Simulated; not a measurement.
**A ladder of settings on random zinc-blende (Ga, In, Al)As solid solution (64 atoms)**

One fixed geometry of random zinc-blende (Ga, In, Al)As solid solution (64 atoms) is solved on a ladder of settings. A setting counts as converged where the r.m.s. difference of forces stays under 1 % of the r.m.s. force.

Method: Kohn-Sham DFT, PBE, PAW (set soft_2), plane waves.

Most raw output is cut from this account.

## (1) The starting structure

The cell holds 64 atoms: 10 In, 32 As, 11 Ga and 11 Al. Its edges and angles: a = 11.554 Å, b = 11.554 Å, c = 11.554 Å, α = 90.0°, β = 90.0°, γ = 90.0°. It derives from GaAs and InAs and AlAs. Zinc-blende lattice (a = 5.777 Å, the mean of the end members), 2 x 2 x 2 cells, metal sites filled at random with 11 Ga, 10 In, 11 Al; every coordinate displaced by a Gaussian of 0.07 Å.

Before any run, some limits are plain. The host structure and its lattice constant were typed by rule, without a check against the phase diagram. Only the Γ point is sampled in the main run, in a cell whose shortest periodic width is 12 Å.

## (2) Plane-wave single point

The first run fixes the reference, at a cutoff of 420 eV.

The input, input.yaml:

```yaml
crystal:
  lattice:
    - [11.554, 0.0, 0.0]
    - [0.0, 11.554, 0.0]
    - [0.0, 0.0, 11.554]
  atoms:
    - { symbol: In, position: [0.99668, 0.01003, 0.00503] }
    - { symbol: As, position: [0.13133, 0.13022, 0.12628] }
    - { symbol: In, position: [0.99366, 0.24601, 0.2451] }
    - { symbol: As, position: [0.1306, 0.38014, 0.37351] }
    - { symbol: In, position: [0.24705, 0.99576, 0.24758] }
    - { symbol: As, position: [0.36699, 0.12436, 0.36609] }
    - { symbol: Ga, position: [0.23738, 0.25162, 0.00095] }
    - { symbol: As, position: [0.36393, 0.37774, 0.11576] }
[... 52 atom lines left out ...]
    - { symbol: In, position: [0.74918, 0.49357, 0.75599] }
    - { symbol: As, position: [0.88022, 0.62414, 0.86822] }
    - { symbol: Al, position: [0.75323, 0.75396, 0.5153] }
    - { symbol: As, position: [0.88247, 0.87, 0.62774] }
kpoints:
  mp_grid: { grid: [1, 1, 1] }
hamiltonian:
  xc: pbe
scf:
  occupations: { method: gaussian, width: 0.025 }
output:
  forces: true
  stress: true
  populations: true
  dos:
    method: { smearing: { sigma: 0.15 } }
    de: 0.1
    projected: { site_lists: { Al: [Al], As: [As], Ga: [Ga], In: [In] } }
  eigenvalues: true
  write_density: true
  write_potential: true
  volumetric_format: npy
```

On the command line:

```sh
$ dft run input.yaml --threads 8 --pin off --max-ram 15872MiB --backend cpu --events-out ev --progress --plain --runs-dir out
```

Wall time 7.2 s (8 threads of AMD EPYC 9R45, shared host); peak memory 2.4 GiB; 51 s of CPU time.

The run gave:

```yaml
free_energy: -258908.5246 eV
free_energy_per_atom: -4045.4457 eV/atom
scf_cycles: 8
pressure: 5.298 GPa
r_m_s_force_component: 1.095 eV/Å
longest_force: 4.392 eV/Å
fermi_energy: 7.976 eV
spacing_of_highest_filled_and_lowest_empty_level: 0.3472 eV
spilling_of_the_projection: 0.001848
```

The r.m.s. force component of 1.1 eV/Å and the pressure of 5.3 GPa set the scale for the differences below.

## (3) Functional BLYP

BLYP pairs Becke exchange with LYP correlation, a common choice for molecules and liquids; it tends to underbind solids.

This step: Kohn-Sham DFT, BLYP, PAW (set soft_2), plane waves.

input.yaml, the sections that differ from step 2:

```yaml
hamiltonian:
  xc: blyp
output:
  forces: true
  stress: true
  populations: true
  dos:
    method: { smearing: { sigma: 0.08 } }
    de: 0.1
    projected: { site_lists: { Al: [Al], As: [As], Ga: [Ga], In: [In] } }
  eigenvalues: true
# crystal, kpoints, scf: as in step 2
```

Wall time 7 s (8 threads); peak memory 2.4 GiB; 49 s of CPU time.

Forces differ from the reference by 53 meV/Å r.m.s., 4.8 % of their size; the pressure by +3.0 GPa and the gap by -0.085 eV.

## (4) Cutoff 200 eV

A lower cutoff means fewer plane waves; the question is what that does to the forces. It goes from 420 to 200 eV.

This step: Kohn-Sham DFT, PBE, PAW (set soft_2), plane waves.

Changes to input.yaml since step 3:

```diff
@@ -10,3 +10,3 @@
 hamiltonian:
-  xc: blyp
+  xc: pbe
 scf:
@@ -18,3 +18,3 @@
   dos:
-    method: { smearing: { sigma: 0.08 } }
+    method: { smearing: { sigma: 0.15 } }
     de: 0.1
@@ -22 +22,3 @@
   eigenvalues: true
+basis:
+  ecutwfc: "200 eV"
```

Elapsed: 3.3 s, on 8 threads; peak memory 1.2 GiB; 22 s of CPU time.

The program notes that the cutoff lies under the one recommended for these potentials.

Forces differ from the reference by 117 meV/Å r.m.s., 11 % of their size, far over a tolerance of 1 %; the energy by +5225 meV/atom, the pressure by +1.5 GPa and the gap by -0.21 eV. The setting is coarser than the default on purpose.

## (5) K-mesh 2×2×2

A denser mesh tests the sampling of the Brillouin zone.

Changes to input.yaml since step 4:

```diff
@@ -8,3 +8,3 @@
 kpoints:
-  mp_grid: { grid: [1, 1, 1] }
+  mp_grid: { grid: [2, 2, 2] }
 hamiltonian:
@@ -22,3 +22 @@
   eigenvalues: true
-basis:
-  ecutwfc: "200 eV"
```

Run time: 64 s. Hardware: 8 threads; peak memory 11 GiB; 6.8 min of CPU time.

The program notes that it cut back its work space to fit the memory limit.

Forces differ from the reference by 28 meV/Å r.m.s., 2.6 % of their size, over a tolerance of 1 %; the energy by -78 meV/atom, the pressure by -0.19 GPa and the gap by +0.028 eV. It took 64 s and 9 cycles; the reference's time can't be set against it, since the two runs asked for unlike analyses. This is the tighter run, so the reference isn't converged in this setting (nor is this run shown to be).

## (6) Cutoff 600 eV

The basis is enlarged, to see how much basis error the reference still holds. It goes from 420 to 600 eV.

input.yaml, the sections that differ from step 5:

```yaml
kpoints:
  mp_grid: { grid: [1, 1, 1] }
output:
  forces: true
  stress: true
  populations: true
  dos:
    method: { smearing: { sigma: 0.1 } }
    de: 0.1
    projected: { site_lists: { Al: [Al], As: [As], Ga: [Ga], In: [In] } }
  eigenvalues: true
basis:
  ecutwfc: "600 eV"
# crystal, hamiltonian, scf: as in step 5
```

It took 10 s on 8 threads; peak memory 3.7 GiB; 72 s of CPU time.

Forces differ from the reference by 0.23 meV/Å r.m.s., 0.021 % of their size, well within a tolerance of 1 %; the energy by -1.0 meV/atom.

## (7) Support functions high

The cell is solved in localised support functions.

This step: Kohn-Sham DFT, PBE, PAW (set soft_2), localised support functions (high).

input.yaml, the sections that differ from step 6:

```yaml
scf:
  occupations: { method: gaussian, width: 0.025 }
  eigensolver: { kind: { support_functions: { accuracy: high } } }
  max_iter: 150
output:
  forces: true
  stress: true
  populations: true
  dos:
    method: { smearing: { sigma: 0.15 } }
    de: 0.1
    projected: { site_lists: { Al: [Al], As: [As], Ga: [Ga], In: [In] } }
# crystal, kpoints, hamiltonian: as in step 6
# basis: removed
```

Elapsed: 1.8 min, on 8 threads; peak memory 5.3 GiB; 14 min of CPU time.

The program notes that the band table was not solved further than the SCF left it and it switched symmetry off.

Keys that differ from the reference: support_functions.accuracy = "high" and scf.max_iter = 150.

Forces differ from the reference by 0.27 meV/Å r.m.s., 0.025 % of their size, well within a tolerance of 1 %; the energy by -1.1 meV/atom. It took 1.8 min and 22 cycles; the reference's time can't be set against it, since the two runs asked for unlike analyses.

## (8) Norm-conserving potentials (1143 eV)

The potentials are swapped, which tests an error that a higher cutoff doesn't remove. Both sets freeze the same number of core electrons. Besides, the cutoff goes from 420 to 1143 eV.

This step: Kohn-Sham DFT, PBE, norm-conserving pseudopotentials, plane waves.

input.yaml, the sections that differ from step 7:

```yaml
hamiltonian:
  xc: pbe
  pseudopotentials: { kind: nc }
scf:
  occupations: { method: gaussian, width: 0.025 }
output:
  forces: true
  stress: true
  populations: true
  dos:
    method: { smearing: { sigma: 0.15 } }
    de: 0.1
    projected: { site_lists: { Al: [Al], As: [As], Ga: [Ga], In: [In] } }
  eigenvalues: true
# crystal, kpoints: as in step 7
```

It took 23 s on 8 threads; peak memory 7.4 GiB.

Forces differ from the reference by 5.3 meV/Å r.m.s., 0.49 % of their size; the pressure by +0.075 GPa. It took 23 s and 10 cycles; the reference's time can't be set against it, since the two runs asked for unlike analyses.

## (9) With scf.mixing.preconditioner = "none"

Changed here: scf.mixing.preconditioner = "none".

This step: Kohn-Sham DFT, PBE, PAW (set soft_2), plane waves.

Changes to input.yaml since step 8:

```diff
@@ -11,5 +11,5 @@
   xc: pbe
-  pseudopotentials: { kind: nc }
 scf:
   occupations: { method: gaussian, width: 0.025 }
+  mixing: { preconditioner: none }
 output:
```

Run time: 7.4 s. Hardware: 8 threads; peak memory 2.4 GiB; 52 s of CPU time.

Forces differ from the reference by 0.007 meV/Å r.m.s., 6.0e-4 % of their size, well within a tolerance of 1 %.

## (10) The ladder side by side

Each row is set against the plane-wave reference (Kohn-Sham DFT, PBE, PAW (set soft_2), plane waves; r.m.s. force component 1.09 eV/Å). Energies are set beside the reference only for runs with its functional, potentials and electron count. The program adds a Pulay correction for the finite basis to its stress, so pressure follows the cutoff otherwise than in a code without one. Times are for 8 threads of AMD EPYC 9R45, shared host. The reference's time includes grids, which some other runs skip.

```
                                 run  Δ force, r.m.s. (meV/Å)  share of r.m.s. force (%)  Δ energy (meV/atom)  Δ pressure (GPa)  Δ gap (eV)  cycles     time  host memory (GiB)
                           reference                        -                          -                    -                 -           -       8    7.2 s                2.4
                     functional BLYP                     52.8                       4.82                    -              3.04     -0.0849       9      7 s                2.4
                       cutoff 200 eV                      117                       10.6                 5225              1.54      -0.211      11    3.3 s                1.2
                        k-mesh 2×2×2                     28.2                       2.57                -78.0            -0.192      0.0276       9     64 s                 11
                       cutoff 600 eV                    0.235                     0.0215                -1.01           -0.0017      2.0e-4       8     10 s                3.7
              support functions high                    0.271                     0.0247                -1.13           -0.0022      3.0e-4      22  1.8 min                5.3
norm-conserving potentials (1143 eV)                     5.31                      0.485                    -            0.0749     -0.0019      10     23 s                7.4
  scf.mixing.preconditioner = "none"                    0.007                     6.0e-4                    0                 0           0      11    7.4 s                2.4
```

## (11) What the reference run shows

With the settings judged, the reference run is read for its physics.

Length of the force by element:

```
element  coordination  atoms  mean length of the force (eV/Å)  spread  least  most
     Al           all     11                             1.24   0.789  0.146  2.98
     As           all     32                             1.94   0.981  0.361  4.39
     Ga           all     11                             1.24   0.398  0.620  1.84
     In           all     10                             1.71   0.859  0.446  3.56
```

Löwdin charges by element (they lack the spilled electrons, 0.023 e an atom on average):

```
element  coordination  atoms  mean charge (e)  spread   least     most
     Al           all     11            0.406  0.0175   0.381    0.438
     As           all     32           -0.232  0.0693  -0.350  -0.0704
     Ga           all     11           0.0986  0.0152  0.0773    0.127
     In           all     10            0.333  0.0108   0.320    0.359
```

Charge against the make-up of the first shell:

```
Ga neighbours of As  atoms  mean charge (e)
                  0      5           -0.325
                  1     14           -0.261
                  2      9           -0.189
                  3      4           -0.112
```

States in the cell by windows of 1 eV, zero at the Fermi level; the larger projections on atomic orbitals stand beside the total:

```
from (eV)  to (eV)  total  As p  Al p  Ga p  In p  Ga s  As s
      -14      -13    0.0   0.0   0.0   0.0   0.0   0.0   0.0
      -13      -12    4.6   0.1   0.2   0.2   0.2   0.4   2.5
      -12      -11   28.1   0.8   1.9   1.8   1.9   1.7  16.3
      -11      -10   30.2   0.4   2.2   2.3   2.3   0.7  20.0
      -10       -9    1.1   0.0   0.1   0.1   0.0   0.0   0.8
       -9       -8    0.0   0.0   0.0   0.0   0.0   0.0   0.0
       -8       -7    1.0   0.4   0.0   0.0   0.0   0.4   0.0
       -7       -6   23.0  10.8   0.5   0.5   0.6   5.3   0.5
       -6       -5   25.5  12.2   0.8   0.8   0.7   2.5   2.1
       -5       -4    9.7   4.9   0.3   0.3   0.2   0.8   1.4
       -4       -3   50.8  30.1   5.6   5.7   5.2   0.6   1.0
       -3       -2   20.4  13.7   2.1   2.5   1.7   0.0   0.0
       -2       -1   52.8  38.8   4.7   4.8   3.7   0.0   0.1
       -1        0    8.9   7.4   0.3   0.4   0.5   0.0   0.1
        0        1   11.5   1.1   1.5   1.2   1.0   1.7   2.7
        1        2   21.7   4.1   3.0   3.0   2.4   2.2   1.8
        2        3   33.1   7.2   4.8   4.1   3.1   1.8   3.5
        3        4   22.5   5.6   4.5   4.0   2.9   0.4   0.6
```

Between -26 and -14 eV lie 210 more states.

The stored curve holds about 466 of the 786 electrons; the rest, give or take the few that broadening carries across the Fermi level, lie in deeper levels below its range.

The levels nearest the highest filled one (over half full), pooled over k-points and spins:

```
level less the highest filled one (eV)  occupation
                                -0.932           2
                                -0.886           2
                                -0.692           2
                                -0.196           2
                                -0.180           2
                                     0           2
                                 0.347           0
                                 0.798           0
                                  1.00           0
                                  1.06           0
                                  1.12           0
                                  1.14           0
```

Electrostatic potential energy in the ac plane at fractional y = 0.246, with atoms of In and Ga and Al within 0.2 Å of it. With pseudopotentials it is smooth inside the atoms' cores, unlike the true potential.

Values in eV, 13 rows by 16 columns, each cell a mean:
```
 11  10   4 -10  -9   6  11  12  12  11   8  -8 -13  -1  10  11
  8   9   9   9   9   9  10  10  10  10  10   9   7   8   9   8
-10   4  10  11  12  11   9  -1  -5   2  10  11  11  10   5 -10
-14   3  11  12  12  11   7  -7  -3  -4   9  11  11  11   4 -13
  6   9   9  10  10  10   9   4   0   5   7   9  10  10   9   6
 11  11   9   0  -4   3  10  11  10   9   6  -2  -3   7  11  11
 12  11   7  -7  -3  -3   9  11  11  10   3  -6  -5   1  10  12
 11  11  10   4   0   6  10  10  10  10   7   0  -1   7  10  11
 -1   8  10  11  11  10   8   1  -1   6   9  10  10  10   8   0
-15  -2  10  12  12  11   4  -6  -5   0  10  11  11  10   0 -15
-10   3   9  11  11  11   8  -2  -3   6  10  11  11  11   5  -9
  9   9   8   5   6   9  11  11  10  10   9   8   6   9  10   9
 11  10   2 -14 -13   5  11  12  12  11   8  -9 -13  -1  10  11
```
Columns run along a (11.6 Å; values clipped at the 3rd and 97th percentile), rows up along c (11.6 Å). Atoms in or near the plane, at fractional coordinates: In at (0.99, 0.25), Ga at (0.24, 0.00), Ga at (0.99, 0.75), Al at (0.26, 0.50), Al at (0.50, 0.25), Ga at (0.76, 0.99), Al at (0.51, 0.74), Al at (0.74, 0.50).

Valence density in the ac plane at fractional y = 0.246, with atoms of In and Ga and Al within 0.2 Å of it. It is the smooth field of the valence electrons, not physical close to the nuclei.

Ten steps, logarithmic in the rise over the least value, from '0' (0 e/Å³) to '9' (26 e/Å³), each cell a mean:
```
000001478521000000000013796210000
000001122211000000000011332110000
000000000111100000000000011110000
111000000000110000000000000001111
531100000000001100110000000001124
962100000000001000010000000001259
852100000000001000011000000000148
221100000000001101111100000000112
001111000000000001111110000000000
000011110000000000011111100000000
000001110011000000001111101000000
000000100000000000000110000000000
000000000001000000000010000100000
000000000111000000000111001100000
000000000011100000001110000000000
110000000000111100111000000000111
432100000000011100110000000001134
763100000000011000010000000001357
753100000000001000110000000001257
431110000000000001111000000000124
111111000000000000001000000000011
000011111110000000000011111000000
000011245311000000000012343110000
000012599621000000000014897310000
```
Columns run along a (11.6 Å), rows up along c (11.6 Å). Atoms in or near the plane, at fractional coordinates: In at (0.99, 0.25), Ga at (0.24, 0.00), Ga at (0.99, 0.75), Al at (0.26, 0.50), Al at (0.50, 0.25), Ga at (0.76, 0.99), Al at (0.51, 0.74), Al at (0.74, 0.50).

Mean Löwdin charges: Al +0.41, As -0.23, Ga +0.10, In +0.33 e. Charges this small depend on the projection, at times even in sign. The charge on As changes by +0.071 e for each Ga neighbour that takes the place of another kind, on average.

(Part 1 of 2 ends here.)

[Logs are printed without paths, hosts, clocks, repeated set-up lines and the standing remarks that a program may print on its own settings, such as how far it seeks lower states.]

[Hosts, paths, dates, database ids (printed as entryN), source tags and the programs' standing remarks are cut or masked in the printed files.]
